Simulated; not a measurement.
# 2H-MoSe2 monolayer in a perpendicular field, part 3 of 4

Wanted: the out-of-plane response of the 2H-MoSe2 monolayer. A positive field points along +c.

Plane-wave DFT, r2SCAN-D4, built-in PAW (set soft_1); PAW set soft_1 (the session's first sound run).

So far, equivalent conductor thickness p/(ε₀AE) (Å): step 8 (response, atoms held) 5.49.

**9. Field on, atoms free, field 0.1 V/Å**

This step: plane-wave DFT, r2SCAN-D4, built-in PAW (set soft_1); PAW set soft_1.

Now the atoms may follow the field. A weak field makes forces of meV/Å to tens of meV/Å, so the force tolerance is set well below the usual one.

Contents of input.yaml:

```yaml
crystal:
  lattice:
    - [3.307014384, 0.0, 0.0]
    - [-1.653507192, 2.8639584672, 0.0]
    - [0.0, 0.0, 21.3099348791]
  atoms:
    - { symbol: Se, position: [0.3333333333, 0.6666666667, 0.4223382216] }
    - { symbol: Mo, position: [0.0, 0.0, 0.5] }
    - { symbol: Se, position: [0.3333333333, 0.6666666667, 0.5776617784] }
kpoints:
  mp_grid: { grid: [12, 12, 1] }
hamiltonian:
  xc: r2scan
  dispersion: d4
  pseudopotentials: { kind: paw, paw: { folder: soft_1 } }
scf:
  occupations: { method: fermi_dirac, width: 0.05 }
  convergence: { dr2_threshold: 1.0e-10 }
efield:
  axis: 3
  dipole_correction: true
  ramp_position: 0.9484
  ramp_width: 0.1032
  amplitude: 0.1
relax:
  f_tol: 0.001
  max_steps: 60
output:
  write_potential: true
  write_density: true
  volumetric_format: npy
```

Run with:

```sh
$ dft run input.yaml --threads 4 --pin off --max-ram 6144MiB --backend cpu --events-out ev --progress --plain --runs-dir out
```

Numbers of over 12 decimals in the logs are rounded to 6 here.

What it wrote:

```text
[...]
Crystal: 3 atoms, lattice volume = 201.830 Å³
Basis set: ecut = 500 eV, 5057 PW (Γ), exchange–correlation on 100×100×640 points (64 copies of the dense FFT grid, shifted against one another)
Bands: 28, of which v1, the nominal top of the filled ones, is band 23 counted from 1 (22 counted from 0)
Symmetry: 6 space group operations
k-points: 19 of 144 (time reversal used)
[...]
SCF iter   1: F=—  HF=-15927.443281 eV  |F-HF|=—  |Δ(HF+E_count)|=         —  Δρ=4.13e-2  dr2=5.52e0  dr2_τ=2.19e-1  ethr=3.10e-3  p=0.000 e·Å  D=3.87e-14 V/Å  ΔV_dip=-0.00 eV  dr2_dipole=2.21e-2  V_vac-E_F(+/−)=5.90/4.06 eV  ⟨swp⟩=9.6  Hψ=2687  notcnv=0
[...]
SCF iter  15: F=-15926.437589 eV  HF=-15926.437589 eV  |F-HF|=9.09e-12  |Δ(HF+E_count)|=  1.46e-11  Δρ=7.88e-8  dr2=2.61e-11  dr2_τ=1.61e-13  ethr=1.00e-12  p=0.029 e·Å  D=2.57e-2 V/Å  ΔV_dip=-0.55 eV  dr2_dipole=1.69e-12  V_vac-E_F(+/−)=5.38/4.09 eV  ⟨swp⟩=6.0  Hψ=2506  notcnv=0
SCF 1 converged in 15 iterations: F = -15926.437589 eV  dr2 = 2.61e-11
[...]
relax step   1: F+E_penalty+E_count = -15926.43758915 eV  Δ(F+E_penalty+E_count) = +0.000e0 eV  max|allowed force component| = 9.515e-3 eV/Å  Δτ_max = 0.0000 Å  (15 SCF iters, accepted)
[...]
SCF iter   8: F=-15926.437589 eV  HF=-15926.437589 eV  |F-HF|=2.55e-11  |Δ(HF+E_count)|=  1.26e-10  Δρ=1.26e-7  dr2=2.70e-11  dr2_τ=4.14e-12  ethr=1.00e-12  p=0.029 e·Å  D=2.58e-2 V/Å  ΔV_dip=-0.55 eV  dr2_dipole=5.62e-15  V_vac-E_F(+/−)=5.38/4.09 eV  ⟨swp⟩=8.0  Hψ=2864  notcnv=0
SCF 2 converged in 8 iterations: F = -15926.437589 eV  dr2 = 2.70e-11
relax step   2: F+E_penalty+E_count = -15926.43758927 eV  Δ(F+E_penalty+E_count) = -1.220e-7 eV  max|allowed force component| = 8.234e-3 eV/Å  Δτ_max = 0.0007 Å  (8 SCF iters, accepted)
SCF iter   1: F=—  HF=-15926.437566 eV  |F-HF|=—  |Δ(HF+E_count)|=         —  Δρ=1.38e-5  dr2=4.64e-7  dr2_τ=3.11e-6  ethr=1.01e-8  p=0.029 e·Å  D=2.58e-2 V/Å  ΔV_dip=-0.55 eV  dr2_dipole=1.87e-8  V_vac-E_F(+/−)=5.38/4.09 eV  ⟨swp⟩=2.0  Hψ=1007  notcnv=0  defer=4
[...]
SCF iter   7: F=-15926.437591 eV  HF=-15926.437591 eV  |F-HF|=5.09e-11  |Δ(HF+E_count)|=  9.66e-10  Δρ=2.37e-7  dr2=4.78e-11  dr2_τ=2.26e-12  ethr=1.00e-12  p=0.029 e·Å  D=2.58e-2 V/Å  ΔV_dip=-0.55 eV  dr2_dipole=1.76e-12  V_vac-E_F(+/−)=5.38/4.09 eV  ⟨swp⟩=6.9  Hψ=3331  notcnv=0
SCF 3 converged in 7 iterations: F = -15926.437591 eV  dr2 = 4.78e-11
relax step   3: F+E_penalty+E_count = -15926.43759145 eV  Δ(F+E_penalty+E_count) = -2.177e-6 eV  max|allowed force component| = 3.944e-5 eV/Å  Δτ_max = 0.0003 Å  (7 SCF iters, accepted)
[...]
the band table was solved once a step of the walk had ended and its energy, with any forces and stress, was formed, with the checks that follow a solve (2777 applications of the Hamiltonian). They found nothing against the state; the energy, forces and stress were not computed again (output.eigenvalues in the input reference)
[...]
SCF iter   2: F=-15926.437591 eV  HF=-15926.437591 eV  |F-HF|=9.46e-11  |Δ(HF+E_count)|=  1.46e-11  Δρ=1.31e-7  dr2=7.47e-11  dr2_τ=1.36e-12  ethr=1.00e-12  p=0.029 e·Å  D=2.58e-2 V/Å  ΔV_dip=-0.55 eV  dr2_dipole=1.81e-11  V_vac-E_F(+/−)=5.38/4.09 eV  ⟨swp⟩=7.8  Hψ=2696  notcnv=0
SCF 4 converged in 2 iterations: F = -15926.437591 eV  dr2 = 7.47e-11
[...]
SCF converged after 2 iterations
Free energy (F): -15926.437591 eV
[...]
Internal energy: -15926.437591 eV  (E = F + TS)
E sigma→0 (E₀):  -15926.437591 eV
Fermi energy:    0.350420 eV
Dipole field:    D = 0.025779 V/Å  (p = 0.028753 e·Å, saw-weighted, corrected)
Work function:   not extracted (applied field tilts the vacuum); planar V_es + V_field profile in the machine report
[...]
--- Forces (eV/Å), atoms counted from 1 ---
  atom   1  Se     0.00000000    -0.00000000    -0.00003607
  atom   2  Mo     0.00000000     0.00000000     0.00002062
  atom   3  Se     0.00000000    -0.00000000     0.00001728
  max |Σ_I F_I| component: 1.84e-6 eV/Å
--- Band table (eV; the first three rows and the last of 19) ---
  k-point 0: bands = [... 19 lower, -2.3464, -1.7065, -1.7065, -0.6470, 2.5917, 2.5917, 2.8420, 2.8420, ... 1 higher]
  k-point 1: bands = [... 19 lower, -2.6441, -1.8681, -1.5246, -0.6839, 2.3540, 2.4525, 2.6923, 2.7451, ... 1 higher]
  k-point 2: bands = [... 19 lower, -2.3711, -2.2531, -1.5189, -0.8648, 1.8506, 2.1341, 2.3401, 3.0900, ... 1 higher]
  k-point 18: bands = [... 19 lower, -4.0192, -3.4974, -2.6761, -0.4305, 1.1269, 2.4078, 2.8610, 4.2722, ... 1 higher]
--- Relaxed structure (3 steps of the walk, 3 accepted, 0 SCFs on fresh bases) ---
  F+E_penalty+E_count = -15926.43759145 eV   max|allowed force component| = 3.944e-5 eV/Å
  atoms:
    - { symbol: Se, position: [0.333333, 0.666667, 0.422334] }
    - { symbol: Mo, position: [0, -2.878650754457541e-17, 0.499989] }
    - { symbol: Se, position: [0.333333, 0.666667, 0.577676] }
```

It took 22 s on 4 threads of Arm Neoverse V2, shared host; peak memory 0.87 GiB.

Hardly anything moved in the relaxation; the energy changed by under 0.2 meV an atom.

Numbers from this step:

| Item | Value |
| --- | --- |
| dipole along the normal | 0.02875 e·Å |

The relaxation took 3 steps and lowered the energy by 2.3e-6 eV; the largest force on the free atoms ends at 3.9e-5 eV/Å.

The dipole is 0.0288 e·Å, and the gap on the mesh 1.557 eV.

**10. Relaxing in the field, field -0.1 V/Å**

The opposite sign, again from the field-free geometry; the difference of the two cancels what relaxes without a field.

Changes to input.yaml since step 9:

```diff
@@ -23,3 +23,3 @@
   ramp_width: 0.1032
-  amplitude: 0.1
+  amplitude: -0.1
 relax:
```

What it wrote:

```text
[...]
Crystal: 3 atoms, lattice volume = 201.830 Å³
Basis set: ecut = 500 eV, 5057 PW (Γ), exchange–correlation on 100×100×640 points (64 copies of the dense FFT grid, shifted against one another)
Bands: 28, of which v1, the nominal top of the filled ones, is band 23 counted from 1 (22 counted from 0)
Symmetry: 6 space group operations
k-points: 19 of 144 (time reversal used)
[...]
k-point 18: bands = [... 19 lower, -4.0192, -3.4974, -2.6761, -0.4305, 1.1269, 2.4078, 2.8610, 4.2722, ... 1 higher]
--- Relaxed structure (3 steps of the walk, 3 accepted, 0 SCFs on fresh bases) ---
  F+E_penalty+E_count = -15926.43759145 eV   max|allowed force component| = 3.778e-5 eV/Å
  atoms:
    - { symbol: Se, position: [0.333333, 0.666667, 0.422324] }
    - { symbol: Mo, position: [0, -2.878061224335306e-17, 0.500011] }
    - { symbol: Se, position: [0.333333, 0.666667, 0.577666] }
[key lines of the parts left out:]
SCF converged after 3 iterations
Free energy (F): -15926.437591 eV
Fermi energy:    0.350417 eV
Dipole field:    D = -0.025774 V/Å  (p = -0.028748 e·Å, saw-weighted, corrected)
```

Elapsed: 23 s, on 4 threads; peak memory 0.89 GiB; 87 s of CPU time.

Hardly anything moved in the relaxation; the energy changed by under 0.2 meV an atom.

This step gave:

```
dipole along the normal : -0.02875 e·Å
```

The relaxation took 3 steps and lowered the energy by 2.3e-6 eV; the largest force on the free atoms ends at 3.8e-5 eV/Å.

The dipole is -0.0287 e·Å, and the gap on the mesh 1.557 eV.

**11. Response, atoms relaxed**

This step: plane-wave DFT, r2SCAN-D4, built-in PAW (set soft_1); response to a field along the normal, atoms relaxed; PAW set soft_1.

The same analysis on the two relaxed runs holds the ionic part too; their mesh is coarser, so small differences from the held value can come from that.

This step gave:

```
equivalent conductor thickness p/(ε₀AE) : 5.493 Å
```

Dipole of the cell against applied field:

| applied field (V/Å) | dipole of the cell (e·Å) |
| --- | --- |
| -0.1000 | -0.0287 |
| 0.1000 | 0.0288 |

Local field over the applied field, running mean. From the potentials at -0.1 and 0.1 V/Å; running mean over 2.5 Å. The local field over applied field by z:

| z (Å) | local field over applied field |
| --- | --- |
| 4.13 | 0.999 |
| 4.53 | 0.999 |
| 4.79 | 0.998 |
| 5.19 | 0.994 |
| 5.59 | 0.985 |
| 5.86 | 0.973 |
| 6.26 | 0.941 |
| 6.66 | 0.879 |
| 6.93 | 0.818 |
| 7.33 | 0.691 |
| 7.59 | 0.599 |
| 7.99 | 0.457 |
| 8.39 | 0.305 |
| 8.66 | 0.210 |
| 9.06 | 0.117 |
| 9.46 | 0.0774 |
| 9.72 | 0.0755 |
| 10.12 | 0.0708 |
| 10.52 | 0.0476 |
| 10.79 | 0.0476 |
| 11.19 | 0.0708 |
| 11.59 | 0.0754 |
| 11.85 | 0.0774 |
| 12.25 | 0.117 |
| 12.65 | 0.210 |
| 12.92 | 0.305 |
| 13.32 | 0.457 |
| 13.72 | 0.599 |
| 13.98 | 0.691 |
| 14.38 | 0.818 |
| 14.65 | 0.879 |
| 15.05 | 0.941 |
| 15.45 | 0.973 |
| 15.72 | 0.985 |
| 16.12 | 0.994 |
| 16.52 | 0.998 |
| 16.78 | 0.999 |
| 17.18 | 0.999 |

The induced electron density oscillates, so the rows of the table below give means over windows of 0.5 Å about each position, cut where the curve ends. Its maxima inside the range that stand out by 2 % of the span (Å: e/Å³ per V/Å): 7.86: 0.00324, 9.19: 0.00719, 10.26: 0.00339, 11.59: -0.00172, 12.52: 0.00508. Its minima: 8.79: -0.00508, 9.72: 0.00172, 11.05: -0.00339, 12.12: -0.00719, 13.45: -0.00324.

Electrons, planar mean, per unit field. Induced electron density against z; means over each step:

| z (Å) | induced electron density (e/Å³ per V/Å) |
| --- | --- |
| 4.5 | 5.5e-6 |
| 5.0 | 1.8e-5 |
| 5.5 | 5.6e-5 |
| 6.0 | 1.7e-4 |
| 6.5 | 4.9e-4 |
| 7.0 | 0.00126 |
| 7.5 | 0.00252 |
| 8.0 | 0.00295 |
| 8.5 | -8.1e-4 |
| 9.0 | 0.00108 |
| 9.5 | 0.00364 |
| 10.0 | 0.00269 |
| 10.5 | 0.00142 |
| 11.0 | -0.00266 |
| 11.5 | -0.00224 |
| 12.0 | -0.00507 |
| 12.5 | 0.00231 |
| 13.0 | -0.00138 |
| 13.5 | -0.00305 |
| 14.0 | -0.00203 |
| 14.5 | -8.9e-4 |
| 15.0 | -3.3e-4 |
| 15.5 | -1.1e-4 |
| 16.0 | -3.6e-5 |
| 16.5 | -1.1e-5 |
| 17.0 | -3.8e-6 |

The induced dipole is that of a conductor 5.49 Å thick.

**12. Same geometry, cutoff 420 eV, functional LDA**

This step: plane-wave DFT, LDA, built-in PAW (set soft_1); PAW set soft_1.

The geometry is kept and the functional is LDA; other changes against the main runs: SCF threshold 1.0e-10 → 1.0e-09 eV, cutoff 500 → 420, k-mesh 18×18×1 → 6×6×1 and no dispersion term, which doesn't act on the electrons.

input.yaml, the sections that differ from step 10:

```yaml
kpoints:
  mp_grid: { grid: [6, 6, 1] }
hamiltonian:
  xc: lda
  pseudopotentials: { kind: paw, paw: { folder: soft_1 }, xc_functional: pbe }
scf:
  occupations: { method: fermi_dirac, width: 0.05 }
  convergence: { dr2_threshold: 1.0e-09 }
efield:
  axis: 3
  dipole_correction: true
  ramp_position: 0.9484
  ramp_width: 0.1032
  amplitude: 0.1
# crystal, output: as in step 10
# relax: removed
```

What it wrote:

```text
[...]
Crystal: 3 atoms, lattice volume = 201.830 Å³
Basis set: ecut = 420 eV, 4007 PW (Γ)
Bands: 28, of which v1, the nominal top of the filled ones, is band 23 counted from 1 (22 counted from 0)
Symmetry: 6 space group operations
k-points: 7 of 36 (time reversal used)
[...]
SCF iter   1: F=—  HF=-15612.606332 eV  |F-HF|=—  |Δ(HF+E_count)|=         —  Δρ=3.96e-2  dr2=4.68e0  ethr=3.10e-3  p=0.030 e·Å  D=2.69e-2 V/Å  ΔV_dip=-0.57 eV  dr2_dipole=3.24e-5  V_vac-E_F(+/−)=5.90/4.63 eV  ⟨swp⟩=10.0  Hψ=985  notcnv=0
[...]
SCF iter  12: F=-15611.438454 eV  HF=-15611.438454 eV  |F-HF|=4.06e-10  |Δ(HF+E_count)|=   1.19e-9  Δρ=3.37e-7  dr2=4.14e-10  ethr=2.17e-12  p=0.029 e·Å  D=2.60e-2 V/Å  ΔV_dip=-0.55 eV  dr2_dipole=1.40e-12  V_vac-E_F(+/−)=5.49/4.20 eV  ⟨swp⟩=4.1  Hψ=708  notcnv=0
SCF 1 converged in 12 iterations: F = -15611.438454 eV  dr2 = 4.14e-10
[...]
SCF converged after 12 iterations
Free energy (F): -15611.438454 eV
[...]
Internal energy: -15611.438454 eV  (E = F + TS)
E sigma→0 (E₀):  -15611.438454 eV
Entropy (-TS):   -0.000000 eV (-0.000 meV/atom)
Fermi energy:    0.223332 eV
Dipole field:    D = 0.026043 V/Å  (p = 0.029048 e·Å, saw-weighted, corrected)
Work function:   not extracted (applied field tilts the vacuum); planar V_es + V_field profile in the machine report
[...]
--- Band table (eV; the first three rows and the last of 7) ---
  k-point 0: bands = [... 19 lower, -2.3035, -1.6771, -1.6771, -0.7282, 2.3782, 2.3782, 2.6417, 2.6417, ... 1 higher]
  k-point 1: bands = [... 19 lower, -2.3136, -2.2024, -1.4799, -0.9261, 1.5934, 1.8218, 2.1518, 2.8587, ... 1 higher]
  k-point 2: bands = [... 19 lower, -2.9773, -2.1039, -1.5403, -1.4836, 1.4636, 1.5214, 2.5040, 3.4293, ... 1 higher]
  k-point 6: bands = [... 19 lower, -3.8761, -3.4143, -2.5672, -0.5065, 0.9558, 2.1181, 2.6204, 3.9073, ... 1 higher]
```

Elapsed: 1.4 s, on 4 threads; peak memory 0.42 GiB.

Numbers from this step:

```yaml
dipole_along_the_normal: 0.02905 e·Å
```

The dipole is 0.0290 e·Å.

**13. Same geometry, cutoff 420 eV, functional LDA (run 2)**

The same run in the opposite field.

Changes to input.yaml since step 12:

```diff
@@ -22,3 +22,3 @@
   ramp_width: 0.1032
-  amplitude: 0.1
+  amplitude: -0.1
 output:
```

What it wrote:

```text
[...]
Crystal: 3 atoms, lattice volume = 201.830 Å³
Basis set: ecut = 420 eV, 4007 PW (Γ)
Bands: 28, of which v1, the nominal top of the filled ones, is band 23 counted from 1 (22 counted from 0)
Symmetry: 6 space group operations
k-points: 7 of 36 (time reversal used)
[...]
k-point 0: bands = [... 19 lower, -2.3035, -1.6771, -1.6771, -0.7282, 2.3782, 2.3782, 2.6417, 2.6417, ... 1 higher]
  k-point 1: bands = [... 19 lower, -2.3136, -2.2024, -1.4799, -0.9261, 1.5934, 1.8218, 2.1518, 2.8587, ... 1 higher]
  k-point 2: bands = [... 19 lower, -2.9773, -2.1039, -1.5403, -1.4836, 1.4636, 1.5214, 2.5040, 3.4293, ... 1 higher]
  k-point 6: bands = [... 19 lower, -3.8761, -3.4143, -2.5671, -0.5065, 0.9558, 2.1181, 2.6204, 3.9073, ... 1 higher]
[key lines of the parts left out:]
SCF converged after 12 iterations
Free energy (F): -15611.438454 eV
Fermi energy:    0.223334 eV
Dipole field:    D = -0.026043 V/Å  (p = -0.029047 e·Å, saw-weighted, corrected)
```

Elapsed: 1.4 s, on 4 threads; peak memory 0.41 GiB; 4.9 s of CPU time.

The dipole is -0.0290 e·Å.

**14. Response at this level**

This step: plane-wave DFT, LDA, built-in PAW (set soft_1); response to a field along the normal, atoms held; PAW set soft_1.

The two signs of the field give the slope at this level.

Numbers from this step:

- equivalent conductor thickness p/(ε₀AE): 5.550 Å

The induced dipole is that of a conductor 5.55 Å thick.

**15. Same geometry, cutoff 420 eV, functional PBE**

This step: plane-wave DFT, PBE, built-in PAW (set soft_1); PAW set soft_1.

The geometry is kept and the functional is PBE; other changes against the main runs: SCF threshold 1.0e-10 → 1.0e-09 eV, cutoff 500 → 420, k-mesh 18×18×1 → 6×6×1 and no dispersion term, which doesn't act on the electrons.

Changes to input.yaml since step 13:

```diff
@@ -12,4 +12,4 @@
 hamiltonian:
-  xc: lda
-  pseudopotentials: { kind: paw, paw: { folder: soft_1 }, xc_functional: pbe }
+  xc: pbe
+  pseudopotentials: { kind: paw, paw: { folder: soft_1 } }
 scf:
@@ -22,3 +22,3 @@
   ramp_width: 0.1032
-  amplitude: -0.1
+  amplitude: 0.1
 output:
```

What it wrote:

```text
[...]
Crystal: 3 atoms, lattice volume = 201.830 Å³
Basis set: ecut = 420 eV, 4007 PW (Γ)
Bands: 28, of which v1, the nominal top of the filled ones, is band 23 counted from 1 (22 counted from 0)
Symmetry: 6 space group operations
k-points: 7 of 36 (time reversal used)
[...]
k-point 0: bands = [... 19 lower, -2.0305, -1.4063, -1.4063, -0.4559, 2.6589, 2.6589, 2.9212, 2.9212, ... 1 higher]
  k-point 1: bands = [... 19 lower, -2.0450, -1.9320, -1.2238, -0.6563, 1.8937, 2.1286, 2.4299, 3.1389, ... 1 higher]
  k-point 2: bands = [... 19 lower, -2.7078, -1.8499, -1.2773, -1.2102, 1.7553, 1.7995, 2.8174, 3.7081, ... 1 higher]
  k-point 6: bands = [... 19 lower, -3.6372, -3.1490, -2.3188, -0.2245, 1.2381, 2.4209, 2.8968, 4.2079, ... 1 higher]
[key lines of the parts left out:]
SCF converged after 12 iterations
Free energy (F): -15896.275322 eV
Fermi energy:    0.505831 eV
Dipole field:    D = 0.026046 V/Å  (p = 0.029051 e·Å, saw-weighted, corrected)
```

Wall time 1.5 s (4 threads); peak memory 0.42 GiB.

The dipole is 0.0291 e·Å.

**16. Same geometry, cutoff 420 eV, functional PBE (run 2)**

The same run in the opposite field.

Changes to input.yaml since step 15:

```diff
@@ -22,3 +22,3 @@
   ramp_width: 0.1032
-  amplitude: 0.1
+  amplitude: -0.1
 output:
```

What it wrote:

```text
[...]
Crystal: 3 atoms, lattice volume = 201.830 Å³
Basis set: ecut = 420 eV, 4007 PW (Γ)
Bands: 28, of which v1, the nominal top of the filled ones, is band 23 counted from 1 (22 counted from 0)
Symmetry: 6 space group operations
k-points: 7 of 36 (time reversal used)
[...]
k-point 0: bands = [... 19 lower, -2.0305, -1.4063, -1.4063, -0.4559, 2.6589, 2.6589, 2.9212, 2.9212, ... 1 higher]
  k-point 1: bands = [... 19 lower, -2.0450, -1.9320, -1.2238, -0.6563, 1.8937, 2.1286, 2.4299, 3.1389, ... 1 higher]
  k-point 2: bands = [... 19 lower, -2.7078, -1.8499, -1.2773, -1.2102, 1.7553, 1.7995, 2.8174, 3.7081, ... 1 higher]
  k-point 6: bands = [... 19 lower, -3.6372, -3.1490, -2.3188, -0.2245, 1.2381, 2.4209, 2.8968, 4.2079, ... 1 higher]
[key lines of the parts left out:]
SCF converged after 12 iterations
Free energy (F): -15896.275322 eV
Fermi energy:    0.505827 eV
Dipole field:    D = -0.026046 V/Å  (p = -0.029051 e·Å, saw-weighted, corrected)
```

It took 1.5 s on 4 threads; peak memory 0.42 GiB.

The dipole is -0.0291 e·Å.

**17. Response at this level**

This step: plane-wave DFT, PBE, built-in PAW (set soft_1); response to a field along the normal, atoms held; PAW set soft_1.

The induced dipole is that of a conductor 5.55 Å thick.

**18. Same geometry, cutoff 500 eV, functional r2SCAN**

This step: plane-wave DFT, r2SCAN, built-in PAW (set soft_1); PAW set soft_1.

The geometry is kept and the functional is r2SCAN; other changes against the main runs: SCF threshold 1.0e-10 → 1.0e-09 eV, k-mesh 18×18×1 → 6×6×1 and no dispersion term, which doesn't act on the electrons.

Changes to input.yaml since step 16:

```diff
@@ -12,3 +12,3 @@
 hamiltonian:
-  xc: pbe
+  xc: r2scan
   pseudopotentials: { kind: paw, paw: { folder: soft_1 } }
@@ -22,3 +22,3 @@
   ramp_width: 0.1032
-  amplitude: -0.1
+  amplitude: 0.1
 output:
```

What it wrote:

```text
[...]
Crystal: 3 atoms, lattice volume = 201.830 Å³
Basis set: ecut = 500 eV, 5057 PW (Γ), exchange–correlation on 100×100×640 points (64 copies of the dense FFT grid, shifted against one another)
Bands: 28, of which v1, the nominal top of the filled ones, is band 23 counted from 1 (22 counted from 0)
Symmetry: 6 space group operations
k-points: 7 of 36 (time reversal used)
[...]
k-point 0: bands = [... 19 lower, -2.3456, -1.7073, -1.7073, -0.6466, 2.5920, 2.5920, 2.8433, 2.8433, ... 1 higher]
  k-point 1: bands = [... 19 lower, -2.3711, -2.2539, -1.5185, -0.8645, 1.8518, 2.1346, 2.3413, 3.0906, ... 1 higher]
  k-point 2: bands = [... 19 lower, -3.0633, -2.1684, -1.5940, -1.4347, 1.6920, 1.7050, 2.8692, 3.6848, ... 1 higher]
  k-point 6: bands = [... 19 lower, -4.0189, -3.4973, -2.6755, -0.4297, 1.1261, 2.4089, 2.8625, 4.2728, ... 1 higher]
[key lines of the parts left out:]
SCF converged after 12 iterations
Free energy (F): -15926.104925 eV
Fermi energy:    0.347974 eV
Dipole field:    D = 0.025744 V/Å  (p = 0.028714 e·Å, saw-weighted, corrected)
```

Run time: 4.1 s. Hardware: 4 threads; peak memory 0.78 GiB.

The dipole is 0.0287 e·Å.

[end of part 3 of 4]

[Logs are printed without paths, hosts, clocks, repeated set-up lines and the standing remarks that a program may print on its own settings, such as how far it seeks lower states.]

[Hosts, paths, dates, database ids (printed as entryN), source tags and the programs' standing remarks are cut or masked in the printed files.]

[Maps of the electrostatic potential energy from the program leave out the sawtooth potential of an applied field or a dipole correction, so their vacuum need not be flat; planar profiles and work functions include it.]
